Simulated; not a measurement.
# Simulated STM of 1T-BiSBr, 3 layers, AA, part 3 of 3

Wanted: filled- and empty-state images of 1T-BiSBr, 3 layers, AA.

Plane-wave DFT, r2SCAN-D4, built-in PAW (the session's first sound run).

So far. Step 2 (Relaxation): The lattice constant a goes from 4.156 to 4.060 Å. Step 3 (Band densities for the images): Over the biases and setpoints the corrugation runs from 0.11 to 0.58 Å.

### 4. A changed input

Level of this step: plane-wave DFT, r2SCAN-D4, built-in PAW; Tersoff-Hamann images.

A run with a changed input: it repeats the earlier run that gave the images with kpoints.mp_grid.grid from [18, 18, 1] to [4, 4, 1]; its output block differs too.

Contents of input.yaml:

```yaml
crystal:
  lattice:
    - [4.0599649721, 0.0, 0.0]
    - [-2.0299824861, 3.5160328043, 0.0]
    - [0.0, 0.0, 33.0631771088]
  atoms:
    - { symbol: Br, position: [0.6666666667, 0.3333333333, 0.2570835819] }
    - { symbol: Bi, position: [0.0, 0.0, 0.3161167317] }
    - { symbol: S, position: [0.3333333333, 0.6666666667, 0.3582752931] }
    - { symbol: Br, position: [0.6666666667, 0.3333333333, 0.4494679809] }
    - { symbol: Bi, position: [0.0, 0.0, 0.5084424431] }
    - { symbol: S, position: [0.3333333333, 0.6666666667, 0.5505602229] }
    - { symbol: Br, position: [0.6666666667, 0.3333333333, 0.6417679055] }
    - { symbol: Bi, position: [0.0, 0.0, 0.7007543189] }
    - { symbol: S, position: [0.3333333333, 0.6666666667, 0.7429164181] }
kpoints:
  mp_grid: { grid: [4, 4, 1] }
hamiltonian:
  xc: r2scan
  dispersion: d4
scf:
  occupations: { method: fermi_dirac, width: 0.05 }
  convergence: { dr2_threshold: 1.0e-09 }
  n_extra_bands: 16
efield:
  axis: 3
  dipole_correction: true
  ramp_position: 0.97
  ramp_width: 0.06
output:
  band_densities: [{ e_range: [-2.0, 0] }, { e_range: [0, 2.0] }]
  write_potential: true
  write_density: true
  volumetric_format: npy
```

Launch:

```
dft run input.yaml --threads 4 --pin off --max-ram 6144MiB --backend cpu --events-out ev --progress --plain --runs-dir out
```

Numbers of over 12 decimals in the logs are rounded to 6 here.

Output:

```text
[...]
Crystal: 9 atoms, lattice volume = 471.976 Å³
Basis set: ecut = 500 eV, 12091 PW (Γ), exchange–correlation on 120×120×972 points (64 copies of the dense FFT grid, shifted against one another)
Bands: 58, of which v1, the nominal top of the filled ones, is band 42 counted from 1 (41 counted from 0)
Symmetry: 6 space group operations
[...]
k-points: 4 of 16 (time reversal used)
[...]
SCF iter   1: F=—  HF=-48335.466989 eV  |F-HF|=—  |Δ(HF+E_count)|=         —  Δρ=3.17e-3  dr2=9.53e-2  dr2_τ=3.22e-2  ethr=1.77e-3  p=0.035 e·Å  D=1.35e-2 V/Å  ΔV_dip=-0.45 eV  dr2_dipole=1.15e-3  V_vac-E_F(+/−)=5.53/5.98 eV  ⟨swp⟩=11.8  Hψ=1248  notcnv=0  defer=7
[...]
SCF iter  15: F=-48335.501597 eV  HF=-48335.501597 eV  |F-HF|=3.64e-11  |Δ(HF+E_count)|=  6.26e-10  Δρ=2.41e-8  dr2=1.27e-11  dr2_τ=1.67e-13  ethr=1.00e-12  p=0.014 e·Å  D=5.18e-3 V/Å  ΔV_dip=-0.17 eV  dr2_dipole=2.48e-12  V_vac-E_F(+/−)=5.67/5.84 eV  ⟨swp⟩=3.5  Hψ=725  notcnv=0
SCF 1 converged in 15 iterations: F = -48335.501597 eV  dr2 = 1.27e-11
[...]
SCF converged after 15 iterations
[...]
Free energy (F): -48335.501597 eV
[...]
Internal energy: -48335.501597 eV  (E = F + TS)
E sigma→0 (E₀):  -48335.501597 eV
Fermi energy:    0.920569 eV
Dipole field:    D = 0.005180 V/Å  (p = 0.013510 e·Å, saw-weighted, corrected)
Work function:   Φ+ = 5.6733 eV   Φ− = 5.8445 eV
[...]
--- Band table (eV) ---
  k-point 0: bands = [... 38 lower, -1.1347, -0.7190, -0.4133, -0.1979, 1.9381, 2.0003, 2.0618, 3.1369, ... 12 higher]
  k-point 1: bands = [... 38 lower, -1.1456, -0.5271, -0.3517, -0.1839, 2.5263, 2.7324, 2.9310, 3.8219, ... 12 higher]
  k-point 2: bands = [... 38 lower, -1.2617, -1.0993, -0.9200, -0.6425, 2.6439, 2.8216, 2.9793, 4.1541, ... 12 higher]
  k-point 3: bands = [... 38 lower, -1.1995, -0.5598, -0.4156, -0.2873, 3.5365, 3.7030, 3.8952, 3.9413, ... 12 higher]
--- Band densities, each state counted as filled ---
  window                                       electrons  max residual (eV)  cut levels
  e_range: [-2, 0]                              5.625000             1.2e-6           0
  e_range: [0, 2]                               2.625000             1.1e-4           0
```

It took 29 s on 4 threads of Arm Neoverse N1, shared host; peak memory 1.5 GiB; 100 s of CPU time.

```
                                  quantity  this run  earlier run  difference
        ionisation energy, upper face (eV)     6.778        6.594        0.18
        electron affinity, upper face (eV)     4.656        4.651      0.0051
             dipole along the normal (e·Å)   0.01351      0.01978     -0.0063
                    gap on the k-mesh (eV)     2.122        1.943        0.18
              decay constant at -2 V (Å⁻¹)     1.452        1.454     -0.0020
corrugation at -2 V, setpoint from 3 Å (Å)    0.5387       0.5829      -0.044
              decay constant at +2 V (Å⁻¹)     1.127        1.130     -0.0028
corrugation at +2 V, setpoint from 3 Å (Å)    0.2364       0.2692      -0.033
```

What moves beyond 0.01 in its unit (for the dipole 0.5 % and 5e-5 e·Å, for corrugations under 0.1 Å a tenth of their size): dipole along the normal (-0.00627 e·Å), ionisation energy, upper face (+0.184 eV), gap on the k-mesh (+0.179 eV), corrugation at -2 V, setpoint from 3 Å (-0.0442 Å) and corrugation at +2 V, setpoint from 3 Å (-0.0328 Å).

The change shows in the results, which are not taken further.

### 5. The same run with other settings: efield.ramp_width = 0.15 and efield.amplitude = 0.3

Another changed input: it repeats the earlier run that gave the images with efield.ramp_width from 0.06 to 0.15 and efield.amplitude to 0.3; its output block differs too.

Edit input.yaml of step 4 so:

```diff
@@ -16,3 +16,3 @@
 kpoints:
-  mp_grid: { grid: [4, 4, 1] }
+  mp_grid: { grid: [18, 18, 1] }
 hamiltonian:
@@ -28,3 +28,4 @@
   ramp_position: 0.97
-  ramp_width: 0.06
+  ramp_width: 0.15
+  amplitude: 0.3
 output:
```

Output:

```text
[...]
Crystal: 9 atoms, lattice volume = 471.976 Å³
Basis set: ecut = 500 eV, 12091 PW (Γ), exchange–correlation on 120×120×972 points (64 copies of the dense FFT grid, shifted against one another)
Bands: 58, of which v1, the nominal top of the filled ones, is band 42 counted from 1 (41 counted from 0)
Symmetry: 6 space group operations
[...]
k-points: 37 of 324 (time reversal used)
[...]
SCF iter   1: F=—  HF=-48336.667138 eV  |F-HF|=—  |Δ(HF+E_count)|=         —  Δρ=1.71e-2  dr2=7.23e1  dr2_τ=9.83e-2  ethr=1.77e-3  p=0.027 e·Å  D=1.05e-2 V/Å  ΔV_dip=-0.35 eV  dr2_dipole=6.44e1  V_vac-E_F(+/−)=9.49/1.61 eV  ⟨swp⟩=10.1  Hψ=11456  notcnv=0  defer=152
[...]
SCF iter  22: F=-48335.569189 eV  HF=-48335.569189 eV  |F-HF|=2.76e-10  |Δ(HF+E_count)|=  4.87e-10  Δρ=8.29e-8  dr2=5.17e-11  dr2_τ=1.96e-12  ethr=1.00e-12  p=0.373 e·Å  D=1.43e-1 V/Å  ΔV_dip=-4.72 eV  dr2_dipole=6.98e-12  V_vac-E_F(+/−)=7.79/4.29 eV  ⟨swp⟩=3.0  Hψ=5844  notcnv=0
WARN: efield: at this solve's end the planar-averaged density reaches 1.94e-5 e/Å³ inside the ramp window [0.9398, 0.1502] (bound 1e-5 e/Å³); the window's nearer edge stands 3.53 Å from this solve's nearest atom along the axis. Its free energy, forces, stress, dipole, levels and responses can be off, and this figure does not tell by how much. A short vacuum, a low `basis.ecutwfc` or `basis.ecutrho_ratio` and negative occupations (`scf.occupations.method`) can put density there. See the manual's quickstart, § The vacuum guard
SCF 1 converged in 22 iterations: F = -48335.569189 eV  dr2 = 5.17e-11
[...]
SCF converged after 22 iterations
[...]
Free energy (F): -48335.569189 eV
[...]
Internal energy: -48335.569189 eV  (E = F + TS)
E sigma→0 (E₀):  -48335.569189 eV
Entropy (-TS):   -0.000000 eV (-0.000 meV/atom)
Fermi energy:    0.749380 eV
Dipole field:    D = 0.142841 V/Å  (p = 0.372573 e·Å, saw-weighted, corrected)
Work function:   not extracted (applied field tilts the vacuum); planar V_es + V_field profile in the machine report
[...]
Vacuum region:   at the solve's end the planar-averaged density reaches 1.94e-5 e/Å³ inside the ramp window [0.9398, 0.1502] (bound 1e-5 e/Å³)
[...]
--- Band table (eV; the first three rows and the last of 37) ---
  k-point 0: bands = [... 38 lower, -1.1527, -0.8789, -0.5968, -0.3262, 1.4063, 1.7689, 2.1006, 2.6768, ... 12 higher]
  k-point 1: bands = [... 38 lower, -1.1423, -0.8080, -0.5120, -0.2371, 1.5286, 1.8705, 2.2027, 2.6710, ... 12 higher]
  k-point 2: bands = [... 38 lower, -1.1318, -0.7013, -0.3902, -0.1254, 1.7916, 2.1129, 2.4441, 2.6899, ... 12 higher]
  k-point 36: bands = [... 38 lower, -1.2755, -1.1105, -0.7430, -0.3603, 3.2529, 3.5822, 3.6986, 4.0156, ... 12 higher]
--- Band densities, each state counted as filled ---
  window                                       electrons  max residual (eV)  cut levels
  e_range: [-2, 0]                              6.438272             2.1e-6           0
  e_range: [0, 2]                               2.845679             5.0e-4           0
```

The job ended after 3.6 min (4 threads; peak memory 2.6 GiB).

Numbers from this step:

```
dipole along the normal : 0.3726 e·Å
decay constant at -2 V  : 1.563 Å⁻¹
decay constant at +2 V  : 1.235 Å⁻¹
```

Tip height over the top atom over a1 and a2. Constant current at the density 4.839e-05 e/Å^3, sample bias -2 V.

Ten even steps from '0' (2.69 Å) to '9' (3.24 Å), each cell a mean:
```
001123445566777776665543321000
011234556677778777766543321000
122345667788888887766543321100
234556778889999888776543321111
345567888999999988766543221112
455678899999999988765543221223
556788999999999887765433222234
567788999999999887655432222334
667889999999998876554322222345
677889999999888766543222223345
677888999988877655432211223445
667788888887766544321111223455
667777777776655433211111223445
566677776665544322110011223445
555566655554433211100011223344
444555544433322111111111222334
333333333322221111111111222233
222222222222222222222222222222
111111112222223333333222222111
000011112223334444443332221110
000001123334455555544433221100
000012234455566666555443221000
```
Columns: a1 from 0 to 0.967; rows upwards: a2 from 0 to 0.967.

Tip height over the top atom over a1 and a2. Constant current at the density 6.524e-06 e/Å^3, sample bias +2 V.

Ten even steps from '_' (2.964 Å) to '@' (3.050 Å), each cell a mean:
```
@@@@%%%%##**++==----::::::::::::::::::::--====++**##%%@@@@@@
@@%%%%##**++====--------------------------==++++**##%%%%@@@@
%%##****++====------==============------====++****##%%%%%%%%
****++============++++++****++++======--====++++**##########
++++====--======++****####****++++====----====++************
==--------==++++**##########**++++==--------====++++++++++==
--------====++**##%%%%%%####**++==------------==========----
::::----==++**####%%%%%%##**++==----::::::::------------::::
::::----==++**##########**++==--::::::..::::::::::::::::....
..::----==++****####****++==--::::..........................
..::----==++++****++++====--::......________......______....
..::----======++======--::::....__________________________..
..::------========----::::....__________________________....
::::----------------::::......________________________......
------==========----::::::....____________________......::::
==================----::::....__________________....::::----
++++++****++++++====----::....________________....::----====
**########******++==----::....____________....::::--==++++**
##%%%%%%####****++==----::....__________....::::--==++****##
%%@@@@%%%%####**++==--::::....________....::::--==++**##%%%%
@@@@@@@@%%##****++==--::::..............::::--==++**##%%%%@@
@@@@@@%%%%##**++==--::::::............::::--==++**##%%%%@@@@
```
Columns: a1 from 0 to 0.967; rows upwards: a2 from 0 to 0.967.

```
                                  quantity  this run  earlier run  difference
             dipole along the normal (e·Å)    0.3726      0.01978        0.35
              decay constant at -2 V (Å⁻¹)     1.563        1.454        0.11
corrugation at -2 V, setpoint from 3 Å (Å)    0.5532       0.5829      -0.030
              decay constant at +2 V (Å⁻¹)     1.235        1.130        0.11
corrugation at +2 V, setpoint from 3 Å (Å)   0.08523       0.2692       -0.18
```

The applied field differs between the two, so the dipoles differ in any case.

Besides the dipole, what moves beyond 0.01 in its unit (for the dipole 0.5 % and 5e-5 e·Å, for corrugations under 0.1 Å a tenth of their size): corrugation at +2 V, setpoint from 3 Å (-0.184 Å), decay constant at -2 V (+0.108 Å⁻¹), decay constant at +2 V (+0.105 Å⁻¹) and corrugation at -2 V, setpoint from 3 Å (-0.0297 Å).

### 6. Outcome

| Property | Result |
| --- | --- |
| ionisation energy, upper face | 6.59 eV |
| filled states, sample bias -2 V, setpoint the mean density at 3 Å | corrugation 0.58 Å, highest over S |
| filled states, sample bias -2 V, setpoint the mean density at 5 Å | corrugation 0.20 Å, highest over S |
| filled states, sample bias -3 V, setpoint the mean density at 3 Å | corrugation 0.56 Å, highest over S |
| filled states, sample bias -3 V, setpoint the mean density at 5 Å | corrugation 0.20 Å, highest over S |
| empty states, sample bias +2 V, setpoint the mean density at 3 Å | corrugation 0.27 Å, highest over S |
| empty states, sample bias +2 V, setpoint the mean density at 5 Å | corrugation 0.12 Å, highest over S |
| empty states, sample bias +3 V, setpoint the mean density at 3 Å | corrugation 0.31 Å, highest over S |
| empty states, sample bias +3 V, setpoint the mean density at 5 Å | corrugation 0.11 Å, highest over S |

In words: The bright spots lie over S in the filled states and over S in the empty states, with corrugations from 0.11 to 0.58 Å. Between 3 and 5 Å the density falls as exp(−2κz) with κ from 1.08 to 1.52 Å⁻¹, so the current drops by a factor of 8.6 to 21 per ångström. Biases count from the Fermi level of the run, which lies in the gap, so windows that don't reach a band edge give no image. The Tersoff-Hamann model takes an s-wave tip and leaves out forces between tip and sample. Spin-orbit coupling is left out, which matters for the bands of elements this heavy.

[Logs are printed without paths, hosts, clocks, repeated set-up lines and the standing remarks that a program may print on its own settings, such as how far it seeks lower states.]

[Hosts, paths, dates, database ids (printed as entryN), source tags and the programs' standing remarks are cut or masked in the printed files.]
